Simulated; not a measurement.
Entries from a set of simulations; values are calculated unless marked as measured.

```cif
data_cr
_symmetry_space_group_name_H-M 'P 1'
_symmetry_Int_Tables_number 1
_cell_length_a 7.5000
_cell_length_b 7.5000
_cell_length_c 4.7913
_cell_angle_alpha 90.000
_cell_angle_beta 90.000
_cell_angle_gamma 90.000
_cell_volume 269.51
loop_
_atom_site_label
_atom_site_type_symbol
_atom_site_fract_x
_atom_site_fract_y
_atom_site_fract_z
_atom_site_occupancy
Cr1 Cr 0.50000 0.50000 0.00000 1
Cr2 Cr 0.50000 0.50000 0.50000 1
_calc_subject 'linear Cr chain, moments started antiparallel under tension and compression'
_calc_method 'DFT PBE, plane waves, PAW; relaxation of a chain's period (and 2 further levels or steps)'
_calc_program 'unnamed code'
_calc_settings_of_one_run 'cutoff 420 eV, 1×1×16 k-mesh, Fermi-Dirac occupations, smearing width 0.05 eV, collinear spin, starting moments 5 -5 μB'
_calc_cost '11 runs, 13 min in all on 4 threads of Arm Neoverse V2, shared host (the runs of this entry)'
_calc_notes 'The run is spin-polarised, with a total moment of 0.00 μB a cell (absolute 8.93). Values taken over the cell’s volume include its vacuum. No search over magnetic orders was made; another may lie lower.'
_calc_relaxed_cell_length '4.791 Å'
_calc_conductance_at_period_x_0p88 '5.2e-8 G₀'
_calc_conductance_at_period_x_1p0 '4.8e-5 G₀'
_calc_conductance_at_period_x_1p13 '0.00890 G₀'
_calc_conductance_at_period_x_1p3 '0.00883 G₀'
_calc_absolute_moment_at_period_x_0p88 '7.62 μB'
_calc_absolute_moment_at_period_x_1p0 '8.93 μB'
_calc_absolute_moment_at_period_x_1p3 '10.4 μB'
```

[Logs are printed without paths, hosts, clocks, repeated set-up lines and the standing remarks that a program may print on its own settings, such as how far it seeks lower states.]

[Hosts, paths, dates, database ids (printed as entryN), source tags and the programs' standing remarks are cut or masked in the printed files.]
